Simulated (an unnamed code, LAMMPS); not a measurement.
# A frame of liquid calcium in ammonia from 230 K, run at 300 K (111 atoms): a short ab initio trajectory, part 2 of 3

Aim: follow a frame of liquid calcium in ammonia from 230 K, run at 300 K (111 atoms) for a short time with forces from DFT, then look at structure and electrons in the last frame.

unnamed code; Kohn-Sham DFT, PBE, PAW (set soft_2), plane waves.

The cell: 27 N, 81 H and 3 Ca. The network of contacts between molecules at the start is that of the classical potential that made the cell. The functional has no dispersion term. The density was typed from a rule of thumb and may lie off the real one at this temperature. The cell was made at 230 K but the dynamics is set to 300 K: the trajectory isn't one at 230 K.

So far. Step 3 (Single point at the start): The r.m.s. force component of 0.80 eV/Å and the pressure of 2.1 GPa set the starting point.

**4. Dynamics started at 300 K**

A Langevin thermostat couples each atom to a heat bath, at the price of damped dynamics. The time step is 0.5 fs, short enough for the stretching of bonds to hydrogen.

input.yaml reads:

```yaml
crystal:
  lattice:
    - [11.34302, 0.0, 0.0]
    - [0.0, 11.34302, 0.0]
    - [0.0, 0.0, 11.34302]
  atoms:
    [... the 111 atom lines of step 3 ...]
kpoints:
  mp_grid: { grid: [1, 1, 1] }
hamiltonian:
  xc: pbe
scf:
  occupations: { method: fermi_dirac, width: 0.05 }
output:
  forces: true
  stress: true
md:
  timestep: 0.5
  n_steps: 250
  ensemble: nvt_langevin
  temperature: 300
  initial_velocities: maxwell_boltzmann
  seed: 4930
```

Command:

```sh
dft run input.yaml --threads 4 --pin off --max-ram 8192MiB --backend cpu --events-out ev --progress --plain --runs-dir out
```

Numbers of over 12 decimals in the logs are rounded to 6 here.

The program printed:

```text
Warning: md: disabling space-group detection — thermal motion breaks the input geometry's symmetry, so no spatial operation reduces the k-mesh or symmetrises the density; time reversal is kept, so that k and −k are solved as one point where they differ and the mesh holds both, and exact exchange and, on two spinor components, a DFT+U term hold to it where the run has them: [...]
Warning: output.stress: scf.convergence.dr2_threshold = 1e-7 eV (the SCF's general default) is looser than the 1.08e-8 eV advised for a printed stress (1e-10 eV for each atom of the cell: 111, of which 108 are counted). What an SCF threshold leaves in a stress goes as its square root, and in the free energy as the threshold itself, and one threshold admits the most on a small cell: [...]
[...]
Crystal: 111 atoms, lattice volume = 1459.439 Å³
Basis set: ecut = 420 eV, 28425 PW (Γ), exchange–correlation on 160×160×160 points (8 copies of the dense FFT grid, shifted against one another)
Bands: 234, of which v1, the nominal top of the filled ones, is band 123 counted from 1 (122 counted from 0)
Symmetry: 1 space group operations
k-points: 1
[...]
SCF iter   1: F=—  HF=-17131.115186 eV  |F-HF|=—  |Δ(HF+E_count)|=         —  Δρ=4.98e-3  dr2=2.34e0  ethr=1.77e-3  ⟨swp⟩=10.0  Hψ=1264  notcnv=0  defer=69
[...]
SCF iter  16: F=-17130.708006 eV  HF=-17130.708006 eV  |F-HF|=1.21e-8  |Δ(HF+E_count)|=   6.04e-9  Δρ=1.01e-6  dr2=3.86e-8  ethr=4.07e-11  ⟨swp⟩=4.0  Hψ=542  notcnv=0
SCF 1 converged in 16 iterations: F = -17130.708006 eV  dr2 = 3.86e-8
[...]
md step     0: t =     0.00 fs  T =   297.3 K  F+E_penalty+E_count = -17130.70800616 eV  E_kin = 4.265580 eV  P_inst = 2.4008 GPa  (16 SCF iters)
[... from here on, the SCF cycles and remarks between the steps are left out ...]
md step     1: t =     0.50 fs  T =   289.4 K  F+E_penalty+E_count = -17130.55288790 eV  E_kin = 4.151696 eV  P_inst = 2.4755 GPa  (11 SCF iters)
md step     2: t =     1.00 fs  T =   287.0 K  F+E_penalty+E_count = -17130.46907167 eV  E_kin = 4.118295 eV  P_inst = 2.3887 GPa  (11 SCF iters)
md step     3: t =     1.50 fs  T =   290.2 K  F+E_penalty+E_count = -17130.48458575 eV  E_kin = 4.163652 eV  P_inst = 2.1529 GPa  (11 SCF iters)
md step     4: t =     2.00 fs  T =   298.2 K  F+E_penalty+E_count = -17130.57202838 eV  E_kin = 4.278410 eV  P_inst = 1.7992 GPa  (11 SCF iters)
md step     5: t =     2.50 fs  T =   306.2 K  F+E_penalty+E_count = -17130.69288983 eV  E_kin = 4.393204 eV  P_inst = 1.3583 GPa  (7 SCF iters)
md step     6: t =     3.00 fs  T =   312.2 K  F+E_penalty+E_count = -17130.79715507 eV  E_kin = 4.478945 eV  P_inst = 0.8725 GPa  (7 SCF iters)
md step     7: t =     3.50 fs  T =   314.9 K  F+E_penalty+E_count = -17130.84537253 eV  E_kin = 4.517783 eV  P_inst = 0.3893 GPa  (7 SCF iters)
md step     8: t =     4.00 fs  T =   312.4 K  F+E_penalty+E_count = -17130.83026346 eV  E_kin = 4.482669 eV  P_inst = -0.0376 GPa  (7 SCF iters)
md step     9: t =     4.50 fs  T =   315.7 K  F+E_penalty+E_count = -17130.77497917 eV  E_kin = 4.529641 eV  P_inst = -0.3654 GPa  (7 SCF iters)
md step    10: t =     5.00 fs  T =   309.1 K  F+E_penalty+E_count = -17130.73097722 eV  E_kin = 4.435553 eV  P_inst = -0.6024 GPa  (10 SCF iters)
md step    11: t =     5.50 fs  T =   309.9 K  F+E_penalty+E_count = -17130.74130377 eV  E_kin = 4.447055 eV  P_inst = -0.7068 GPa  (7 SCF iters)
md step    12: t =     6.00 fs  T =   314.9 K  F+E_penalty+E_count = -17130.81159630 eV  E_kin = 4.517731 eV  P_inst = -0.6732 GPa  (6 SCF iters)
md step    13: t =     6.50 fs  T =   326.3 K  F+E_penalty+E_count = -17130.93470845 eV  E_kin = 4.681184 eV  P_inst = -0.5073 GPa  (6 SCF iters)
md step    14: t =     7.00 fs  T =   334.2 K  F+E_penalty+E_count = -17131.10152787 eV  E_kin = 4.795749 eV  P_inst = -0.2399 GPa  (6 SCF iters)
md step    15: t =     7.50 fs  T =   345.0 K  F+E_penalty+E_count = -17131.29253498 eV  E_kin = 4.949964 eV  P_inst = 0.1124 GPa  (7 SCF iters)
md step    16: t =     8.00 fs  T =   357.2 K  F+E_penalty+E_count = -17131.47330114 eV  E_kin = 5.124613 eV  P_inst = 0.5301 GPa  (7 SCF iters)
md step    17: t =     8.50 fs  T =   372.5 K  F+E_penalty+E_count = -17131.60872739 eV  E_kin = 5.344010 eV  P_inst = 0.9878 GPa  (6 SCF iters)
md step    18: t =     9.00 fs  T =   372.5 K  F+E_penalty+E_count = -17131.67533790 eV  E_kin = 5.344711 eV  P_inst = 1.4249 GPa  (6 SCF iters)
md step    19: t =     9.50 fs  T =   366.7 K  F+E_penalty+E_count = -17131.65805095 eV  E_kin = 5.261369 eV  P_inst = 1.8084 GPa  (7 SCF iters)
md step    20: t =    10.00 fs  T =   358.7 K  F+E_penalty+E_count = -17131.57718115 eV  E_kin = 5.147290 eV  P_inst = 2.1122 GPa  (10 SCF iters)
md step    21: t =    10.50 fs  T =   352.5 K  F+E_penalty+E_count = -17131.47340777 eV  E_kin = 5.058304 eV  P_inst = 2.3014 GPa  (7 SCF iters)
md step    22: t =    11.00 fs  T =   343.9 K  F+E_penalty+E_count = -17131.37847572 eV  E_kin = 4.934032 eV  P_inst = 2.3357 GPa  (7 SCF iters)
md step    23: t =    11.50 fs  T =   345.0 K  F+E_penalty+E_count = -17131.33039498 eV  E_kin = 4.949815 eV  P_inst = 2.2206 GPa  (6 SCF iters)
[...]
md step   243: t =   121.50 fs  T =   344.5 K  F+E_penalty+E_count = -17133.95683092 eV  E_kin = 4.942268 eV  P_inst = 1.1508 GPa  (8 SCF iters)
md step   244: t =   122.00 fs  T =   349.3 K  F+E_penalty+E_count = -17134.03302715 eV  E_kin = 5.012357 eV  P_inst = 1.2217 GPa  (8 SCF iters)
md step   245: t =   122.50 fs  T =   359.9 K  F+E_penalty+E_count = -17134.17269907 eV  E_kin = 5.163525 eV  P_inst = 1.2395 GPa  (8 SCF iters)
md step   246: t =   123.00 fs  T =   372.1 K  F+E_penalty+E_count = -17134.32164479 eV  E_kin = 5.338200 eV  P_inst = 1.2146 GPa  (7 SCF iters)
md step   247: t =   123.50 fs  T =   375.3 K  F+E_penalty+E_count = -17134.43038007 eV  E_kin = 5.384546 eV  P_inst = 1.1487 GPa  (7 SCF iters)
md step   248: t =   124.00 fs  T =   380.3 K  F+E_penalty+E_count = -17134.48361060 eV  E_kin = 5.457166 eV  P_inst = 1.0509 GPa  (7 SCF iters)
md step   249: t =   124.50 fs  T =   381.6 K  F+E_penalty+E_count = -17134.47712685 eV  E_kin = 5.475090 eV  P_inst = 0.9188 GPa  (7 SCF iters)
md step   250: t =   125.00 fs  T =   374.9 K  F+E_penalty+E_count = -17134.42023167 eV  E_kin = 5.379199 eV  P_inst = 0.7705 GPa  (12 SCF iters)
SCF converged after 12 iterations
Free energy (F): -17134.420232 eV
[...]
Internal energy: -17134.244883 eV  (E = F + TS)
E sigma→0 (E₀):  -17134.332557 eV
Entropy (-TS):   -0.175349 eV (-1.580 meV/atom)
Fermi energy:    1.759636 eV
[...]
--- Forces (eV/Å), atoms counted from 1 ---
  atom   1  N      0.60463565    -1.51453766    -1.03801330
  atom   2  H     -0.52834434     0.86490832     0.52020596
  atom   3  H     -0.23450212     0.04404032     0.10619064
  atom   4  H      0.24267645     0.59912937     0.25706497
  atom   5  N      0.21612521    -1.91469577     1.91814994
  atom   6  H      0.40904329     0.99718098    -1.22572123
  atom   7  H      0.39899047     0.37140322    -0.48832705
  atom   8  H     -0.65877810     0.54253893    -0.19422514
  atom   9  N      1.07872352    -2.31208031    -0.08555628
  atom  10  H     -0.65870653    -0.09349704     0.05275456
  atom  11  H     -0.51769501     0.79427832    -0.45618853
  atom  12  H     -0.17687834     1.45277528     0.70897403
  atom  13  N     -0.67439260    -0.32928642    -0.77818896
  atom  14  H     -0.29673126    -0.19251134     0.27459504
[...]
atom 110  Ca    -0.28524380     0.49197120    -0.12474429
  atom 111  Ca     0.06109316     0.39164061    -0.44776716
  max |Σ_I F_I| component: 4.47e-5 eV/Å
--- Stress (GPa, compression-positive) ---
        0.758072      -0.405288      -0.345906
       -0.405288       0.150787      -0.314741
       -0.345906      -0.314741       0.221510
  P = ⅓ Tr σ = 0.3768 GPa (3.768 kbar)
--- MD trajectory: 250 steps, t = 0.0 → 125.0 fs ---
  final state: T = 374.9 K   F+E_penalty+E_count = -17134.42023167 eV   E_kin = 5.379199 eV
```

Wall time 27 min (4 threads of Intel Xeon Platinum 8259CL at 2.50GHz (Skylake/Cascade Lake), shared host); peak memory 1.6 GiB.

The program notes that the SCF threshold is loose for the stress and it switched symmetry off.

Rows from the run:

```csv
time (fs),T (K),potential (meV/atom)
0.0,297,0.0
8.5,372,-8.1
16.5,362,-9.1
25.0,375,-12.9
33.5,388,-18.8
41.5,387,-20.4
50.0,384,-21.4
58.5,329,-16.0
66.5,355,-17.0
75.0,377,-22.2
83.5,395,-25.5
91.5,339,-19.6
100.0,362,-22.5
108.5,365,-26.8
116.5,349,-28.8
125.0,375,-33.4
```

Mean square displacement from the first frame to the last: N 0.43 Å², H 1.2 Å², Ca 0.12 Å².

Table of mean square displacement by time lag:

```csv
time lag (fs),Ca (Å²),H (Å²),N (Å²)
0.5,7.1e-6,2.2e-4,1.9e-5
3.0,2.5e-4,0.00721,6.5e-4
5.5,8.2e-4,0.0204,0.00210
8.0,0.00168,0.0364,0.00427
10.5,0.00282,0.0558,0.00715
13.0,0.00423,0.0791,0.0107
16.0,0.00624,0.108,0.0157
18.5,0.00819,0.133,0.0205
21.0,0.0104,0.162,0.0259
23.5,0.0128,0.195,0.0318
26.0,0.0155,0.231,0.0381
28.5,0.0183,0.266,0.0448
31.5,0.0220,0.310,0.0535
34.0,0.0253,0.346,0.0610
36.5,0.0287,0.380,0.0688
39.0,0.0323,0.411,0.0769
41.5,0.0359,0.443,0.0851
44.0,0.0397,0.475,0.0935
47.0,0.0443,0.513,0.104
49.5,0.0481,0.542,0.112
52.0,0.0520,0.571,0.121
54.5,0.0559,0.598,0.129
57.0,0.0598,0.623,0.138
59.5,0.0637,0.645,0.147
62.5,0.0683,0.672,0.157
```

The drift taken off is the plain mean over atoms, not the centre of mass, so with hydrogen in the cell the heavy atoms' values at short lags are too large.

Over the second half of 125 fs the temperature averages 364 K with swings of 16 K r.m.s. From first frame to last H has the largest mean square displacement, 1.2 Å² at the end; the farthest move is 2.35 Å. The mean temperature of 364 K lies well off the 300 K of the input, so the thermostat hasn't yet brought the run to equilibrium. The count of bonds goes from 96 in the first frame to 96 in the last, by one set of cutoffs: 1 pairs passed out of them and 1 came within. The run spans 0.12 ps, too short for its means to be equilibrium values.

**5. Distances and neighbours late in the run**

The g(r) is a mean over the second half; what follows it is taken at the last frame.

Bonds before and after, by the cutoffs listed below:

```csv
pair,bonds before,bonds after,mean before (Å),mean after (Å),spread before (Å),spread after (Å)
H-N,81,81,1.021,1.032,0.024,0.027
N-Ca,15,15,2.638,2.538,0.126,0.105
```

Density 0.66 g/cm³, 13.15 Å³ an atom.

Mean of 14 frames. g(r), total and by pair (bins of 0.2 Å):

```csv
r (Å),total,H-H,H-N,H-Ca,N-N,N-Ca,Ca-Ca
0.90,0.88,0.00,2.48,0.00,0.00,0.00,0.00
1.10,6.27,0.00,17.71,0.00,0.00,0.00,0.00
1.30,0.00,0.00,0.00,0.00,0.00,0.00,0.00
1.50,0.86,1.61,0.00,0.00,0.00,0.00,0.00
1.70,2.01,3.76,0.02,0.00,0.00,0.00,0.00
1.90,0.21,0.20,0.28,0.00,0.00,0.00,0.00
2.10,0.30,0.42,0.21,0.00,0.00,0.00,0.00
2.30,0.44,0.65,0.15,0.00,0.00,3.42,0.00
2.50,0.65,0.76,0.28,0.49,0.00,9.75,0.00
2.70,0.78,0.78,0.71,1.60,0.03,3.58,0.00
2.90,1.03,0.93,0.95,3.12,1.22,0.25,0.00
3.10,1.07,0.93,0.99,3.87,1.10,0.37,0.00
3.30,1.08,0.91,1.18,2.13,1.50,0.33,0.00
3.50,1.25,1.13,1.37,0.92,2.04,0.00,0.00
3.70,1.14,1.10,1.25,0.29,1.60,0.00,0.00
3.90,1.17,1.16,1.26,0.66,1.30,0.03,0.00
4.10,1.07,1.04,1.19,0.52,1.17,0.09,0.00
4.30,1.06,1.03,1.13,0.55,1.26,0.76,0.00
4.50,1.02,1.08,0.96,0.76,1.11,0.50,0.00
4.70,0.95,0.98,0.94,0.86,0.76,0.68,0.00
4.90,0.94,0.97,0.91,1.01,0.60,2.29,0.00
5.10,0.93,0.99,0.88,0.96,0.51,1.50,0.00
5.30,0.93,0.94,0.95,1.20,0.62,0.88,0.00
5.50,0.89,0.94,0.85,1.03,0.71,0.67,0.00
```

Bonds by pair of elements; cutoffs follow the first minimum of g(r), held within bounds set by covalent radii, and pairs that aren't listed don't count as bonded (cutoffs were set anew for this text, so counts can differ from the run's own analysis):

```csv
pair A-B,cutoff (Å),bonds,mean length (Å),spread (Å),shortest (Å),B about A,A about B
H-N,1.27,81,1.03,0.027,0.967,1,3
N-Ca,2.98,15,2.54,0.105,2.42,0.556,5
```

How many atoms have how many bonded neighbours:

```csv
element,mean,1,3,4,5
Ca,5,0,0,0,3
H,1,81,0,0,0
N,3.56,0,12,15,0
```

Bond angles, per cent of each kind in bins of 5°:

```csv
angle (°),H-N-H,Ca-N-H,N-Ca-N
70–75,0.0,0.0,3.3
75–80,0.0,0.0,6.7
80–85,0.0,0.0,23.3
85–90,0.0,6.7,13.3
90–95,1.2,2.2,10.0
95–100,7.4,8.9,3.3
100–105,35.8,15.6,0.0
105–110,33.3,8.9,0.0
110–115,17.3,13.3,10.0
115–120,4.9,17.8,0.0
120–125,0.0,8.9,0.0
125–130,0.0,8.9,10.0
130–135,0.0,4.4,0.0
135–140,0.0,4.4,3.3
140–145,0.0,0.0,3.3
145–150,0.0,0.0,3.3
150–155,0.0,0.0,0.0
155–160,0.0,0.0,6.7
160–165,0.0,0.0,0.0
165–170,0.0,0.0,3.3
```

Bond angles (no mean is given where the spread exceeds 20°):

```csv
angle,count,mean (°),spread (°)
H-N-H,81,106,5.1
Ca-N-H,45,112,12.8
N-Ca-N,30,-,-
```

Bond length by coordination (bonds to H left out):

```csv
element,coordination,atoms,mean bond length (Å)
N,4,15,2.54
```

First main peaks of g(r), for some of the pairs, lie near 1.6 Å (H-H), 1.0 Å (H-N), 3.0 Å (H-Ca) and 2.5 Å (N-Ca). By these cutoffs all Ca atoms have 5, all H atoms have 1 and 56 % of N atoms have 4 bonded neighbours. The H-N-H angle averages 106° with a spread of 5°.

[end of part 2 of 3]

[Logs are printed without paths, hosts, clocks, repeated set-up lines and the standing remarks that a program may print on its own settings, such as how far it seeks lower states.]

[Hosts, paths, dates, database ids (printed as entryN), source tags and the programs' standing remarks are cut or masked in the printed files.]
